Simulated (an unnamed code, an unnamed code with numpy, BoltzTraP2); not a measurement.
# KRbBr2 (invented, alpha-NaFeO2 type): band edges against volume, part 4 of 4

Wanted: the band edges of KRbBr2 (invented, alpha-NaFeO2 type) over a range of volumes. The cell was relaxed beforehand at this level; its volume lies 1.8 % over that of the starting entry.

unnamed code; DFT PBE, scalar-relativistic, plane waves, PAW.

So far, gap on the ground-state mesh (eV): step 2 (tight relaxation) 4.23; step 14 (bands over the whole zone, V/V0 0.94) 4.39; step 15 (effective masses, V/V0 0.94) 4.39; step 17 (band mesh and path, V/V0 0.9) 4.50; step 18 (effective masses, V/V0 0.9) 4.50.

**19. Another volume, V/V0 0.85**

The next volume of the series.

The cell differs from the one that the last finished run ended in (a 8.125 → 7.968 Å, b 8.125 → 7.968 Å, c 8.125 → 7.968 Å).

File input.yaml:

```yaml
crystal:
  lattice:
    - [2.2967793229, 1.3260463193, 7.513922829]
    - [-2.2967793229, 1.3260463193, 7.513922829]
    - [0.0, -2.6520921617, 7.5139229132]
  atoms:
    - { symbol: K, position: [1.0, 0.0, 0.0] }
    - { symbol: Rb, position: [0.5, 0.5, 0.5] }
    - { symbol: Br, position: [0.2538333565, 0.2538333565, 0.2538333565] }
    - { symbol: Br, position: [0.7461666435, 0.7461666435, 0.7461666435] }
kpoints:
  mp_grid: { grid: [6, 6, 6] }
hamiltonian:
  xc: pbe
scf:
  occupations: { method: gaussian, width: 0.02 }
output:
  forces: true
  stress: true
  eigenvalues: true
  write_density: true
  write_potential: true
  elf: true
  volumetric_format: npy
relax:
  adjacent_minimum: "off"
  f_tol: 0.001
  max_steps: 60
  cell: { stress_tol: 0.02, fix: [volume] }
```

Command:

```
$ dft run input.yaml --threads 4 --pin off --max-ram 8192MiB --backend cpu --events-out ev --progress --plain --runs-dir out
```

Numbers of over 12 decimals in the logs are rounded to 6 here.

What it wrote:

```text
[...]
Crystal: 4 atoms, lattice volume = 137.308 Å³
Basis set: ecut = 420 eV, 2713 PW (Γ), FFT grids on a1−a2, a2, −a2+a3, exchange–correlation on 64×108×64 points (8 copies of the dense FFT grid, shifted against one another)
Bands: 20, of which v1, the nominal top of the filled ones, is band 16 counted from 1 (15 counted from 0)
Symmetry: 12 space group operations
[...]
--- Relaxed structure (5 steps of the walk, 5 accepted, 1 SCFs on fresh bases) ---
[...]
cell:  # Å, volume = 137.3080 Å³
    - [2.293538, 1.324175, 7.535177]
    - [-2.293538, 1.324175, 7.535177]
    - [0, -2.648349, 7.535178]
  atoms:
    - { symbol: K, position: [1.0, -5.551115123125783e-17, 0.0] }
    - { symbol: Rb, position: [0.500000, 0.500000, 0.500000] }
    - { symbol: Br, position: [0.254469, 0.254469, 0.254469] }
    - { symbol: Br, position: [0.745531, 0.745531, 0.745531] }
[key lines of the parts left out:]
SCF converged after 5 iterations
Free energy (F): -10378.368489 eV
Fermi energy:    4.250237 eV
P = ⅓ Tr σ = 3.0434 GPa (30.434 kbar)
```

It took 24 s on 4 threads of Arm Neoverse N1, shared host; peak memory 0.47 GiB.

**20. Bands over the whole zone, V/V0 0.85**

File input.yaml:

```yaml
crystal:
  lattice:
    - [2.2935377521, 1.324174798, 7.5351774394]
    - [-2.2935377521, 1.324174798, 7.5351774394]
    - [0.0, -2.6483491176, 7.5351775234]
  atoms:
    - { symbol: K, position: [1.0, 0.0, 0.0] }
    - { symbol: Rb, position: [0.5, 0.5, 0.5] }
    - { symbol: Br, position: [0.2544686846, 0.2544686846, 0.2544686846] }
    - { symbol: Br, position: [0.7455313154, 0.7455313154, 0.7455313154] }
kpoints:
  mp_grid: { grid: [6, 6, 6] }
  band_path:
    path:
      - [[0.0, 0.0, 0.0], [0.5, 0.5, 0.5], [0.81274542, 0.18725458, 0.5]]
      - [[0.5, -0.18725458, 0.18725458], [0.5, 0.0, 0.0], [0.0, 0.0, 0.0], [0.34362729, -0.34362729, 0.0]]
      - [[0.65637271, 0.0, 0.34362729], [0.5, 0.0, 0.5], [0.0, 0.0, 0.0]]
    npoints: 8
hamiltonian:
  xc: pbe
scf:
  occupations: { method: gaussian, width: 0.01 }
  n_extra_bands: 10
output:
  eigenvalues: true
  boltztrap: { nscf_kmesh: [12, 12, 12] }
checkpoint:
  read: start.run
  write: ck
  compress: false
  write_wavefunctions: false
  write_every: 100000
```

What it wrote:

```text
[...]
Warning: checkpoint.read: basis.fft_grid_basis: the saved state records [[1, -1, 0], [0, 1, 0], [0, -1, 1]]; without it this run's FFT boxes would lie on [[1, 0, -1], [0, 1, -1], [0, 0, 1]]; this run lays them on the saved basis, on which the saved density and orbitals are stored
[...]
Crystal: 4 atoms, lattice volume = 137.308 Å³
Basis set: ecut = 420 eV, 2713 PW (Γ), FFT grids on a1−a2, a2, −a2+a3
[...]
--- Band table (eV; the first three rows and the last of 32) ---
  k-point 0: bands = [... 12 lower, 1.4743, 1.9142, 1.9142, 1.9176, 6.5829, 8.8394, 9.1902, 9.3616, ... 6 higher]
  k-point 1: bands = [... 12 lower, 1.4813, 1.5183, 1.8248, 1.8418, 7.2239, 8.8681, 9.1148, 9.5952, ... 6 higher]
  k-point 2: bands = [... 12 lower, 1.3626, 1.4967, 1.6440, 1.7034, 8.3296, 8.5372, 9.0052, 10.0174, ... 6 higher]
  k-point 31: bands = [... 12 lower, 1.6645, 1.6645, 1.7022, 1.7022, 7.8575, 8.0224, 8.9025, 9.7065, ... 6 higher]
[key lines of the parts left out:]
SCF converged after 3 iterations
Free energy (F): -10378.368650 eV
Fermi energy:    4.250254 eV
```

Wall time 19 s (4 threads); peak memory 0.56 GiB; 75 s of CPU time.

The electronic bands at the labelled points (eV, zero at the Fermi level of the run; v1 is the highest filled band, c1 the lowest empty one):

```
     point     v4     v3     v2     v1    c1    c2    c3    c4
         Γ  -2.78  -2.34  -2.34  -2.33  2.33  4.59  4.94  5.11
   halfway  -2.72  -2.58  -2.41  -2.41  2.76  4.37  4.81  5.31
         T  -2.59  -2.59  -2.55  -2.55  3.61  3.77  4.65  5.46
   halfway  -2.69  -2.67  -2.59  -2.54  4.11  4.23  4.55  4.56
        H2  -2.95  -2.85  -2.73  -2.68  4.50  4.62  5.64  5.75
jump to H0  -2.95  -2.85  -2.73  -2.68  4.50  4.62  5.64  5.75
   halfway  -2.86  -2.80  -2.74  -2.71  4.53  4.88  5.26  5.33
         L  -2.91  -2.74  -2.70  -2.62  4.02  4.41  5.33  5.68
   halfway  -2.84  -2.76  -2.52  -2.48  3.56  4.39  4.90  5.53
         Γ  -2.78  -2.34  -2.34  -2.33  2.33  4.59  4.94  5.11
   halfway  -2.85  -2.78  -2.65  -2.53  3.94  4.66  5.08  5.14
        S0  -2.93  -2.85  -2.75  -2.68  4.48  4.88  5.29  5.91
jump to S2  -2.93  -2.85  -2.75  -2.68  4.48  4.88  5.29  5.91
   halfway  -2.84  -2.81  -2.72  -2.60  3.60  4.73  5.63  5.83
         F  -2.79  -2.77  -2.58  -2.57  3.23  4.62  5.20  6.04
   halfway  -2.81  -2.68  -2.57  -2.56  3.68  4.20  5.08  5.46
         Γ  -2.78  -2.34  -2.34  -2.33  2.33  4.59  4.94  5.11
```

On this path the gap is direct, 4.67 eV, with the valence top at Γ and the conduction bottom at Γ.

**21. Effective masses, V/V0 0.85**

input.yaml, the sections that differ from step 20:

```yaml
kpoints:
  mp_grid: { grid: [6, 6, 6] }
output:
  eigenvalues: true
  eigenstates:
    kpoints:
      - [0.0, 0.0, 0.0]
      - [0.002920223, -0.002920223, 0.0]
      - [0.001685992, 0.001685992, -0.003371983]
      - [0.009594086, 0.009594086, 0.009594086]
      - [0.003257086, -0.000872733, -0.002384352]
      - [0.000872733, -0.003257086, 0.002384352]
      - [0.008848953, 0.004719134, 0.006784043]
      - [-0.004719134, -0.008848953, -0.006784043]
      [... 204 more points cut here ...]
# crystal, hamiltonian, scf, checkpoint: as in step 20
```

What it wrote:

```text
[...]
Crystal: 4 atoms, lattice volume = 137.308 Å³
Basis set: ecut = 420 eV, 2713 PW (Γ), FFT grids on a1−a2, a2, −a2+a3
Bands: 26, of which v1, the nominal top of the filled ones, is band 16 counted from 1 (15 counted from 0)
Symmetry: 12 space group operations
[...]
k-points: 32 of 216
[...]
--- Band table (eV; the first three rows and the last of 32) ---
  k-point 0: bands = [... 12 lower, 1.4743, 1.9142, 1.9142, 1.9176, 6.5829, 8.8394, 9.1902, 9.3616, ... 6 higher]
  k-point 1: bands = [... 12 lower, 1.4813, 1.5183, 1.8248, 1.8418, 7.2239, 8.8681, 9.1148, 9.5952, ... 6 higher]
  k-point 2: bands = [... 12 lower, 1.3626, 1.4967, 1.6440, 1.7034, 8.3296, 8.5372, 9.0052, 10.0174, ... 6 higher]
  k-point 31: bands = [... 12 lower, 1.6645, 1.6645, 1.7022, 1.7022, 7.8575, 8.0224, 8.9025, 9.7065, ... 6 higher]
[key lines of the parts left out:]
SCF converged after 3 iterations
Free energy (F): -10378.368650 eV
Fermi energy:    4.250254 eV
```

It took 20 s on 4 threads; peak memory 0.6 GiB; 76 s of CPU time.

At V/V0 = 0.85 the gap is 4.67 eV, from Γ to Γ, against 4.50 eV (Γ to Γ) at 0.9.

**22. The series**

This step: DFT PBE, scalar-relativistic, plane waves, PAW (unnamed code with numpy post-processing).

Series, by row:

```
V/V0  pressure (GPa)  gap (eV)  VBM  CBM  electron conductivity mass (m_e)  hole conductivity mass (m_e)
1.06           -0.64     4.098    Γ    Γ                             0.398                          1.99
1.03           -0.35     4.164    Γ    Γ                             0.393                          1.89
   1               0     4.234    Γ    Γ                             0.387                          1.78
0.97            0.41     4.308    Γ    Γ                             0.381                          1.69
0.94            0.91     4.387    Γ    Γ                             0.375                           1.6
 0.9            1.72     4.502    Γ    Γ                             0.366                          1.49
0.85            3.04     4.665    Γ    Γ                             0.357                          1.61
```

The gap by pressure:

```
pressure (GPa)  gap (eV)
         -0.64      4.10
         -0.35      4.16
          0.00      4.23
          0.41      4.31
          0.91      4.39
          1.72      4.50
          3.04      4.67
```

**23. Summary of results**

| Item | Value |
| --- | --- |
| V/V0, first and last | 1.06 and 0.85 |
| pressure (GPa), first and last | -0.64 and 3.04 |
| gap (eV), first and last | 4.098 and 4.665 |
| electron conductivity mass (m_e), first and last | 0.398 and 0.357 |
| hole conductivity mass (m_e), first and last | 1.99 and 1.61 |

In words: A parabola through the 4 points from -0.6 to 0.4 GPa with the conduction minimum at Γ gives a gap of 4.23 eV and a slope of 192 meV/GPa at zero pressure. The gap opens with pressure over the whole range. A real crystal may change phase within this range. Semilocal functionals usually give gaps that are too small, and light masses that are too light along with them. Spin–orbit coupling is left out, which can shift and split bands of the heavier elements. The structure was built on a prototype and is not known to exist; its stability against other structures was not tested.

[Launcher and loader lines and one remark on files are left out of these logs.]

[Logs are printed without paths, hosts, clocks, repeated set-up lines and the standing remarks that a program may print on its own settings, such as how far it seeks lower states.]

[Hosts, paths, dates, database ids (printed as entryN), source tags and the programs' standing remarks are cut or masked in the printed files.]
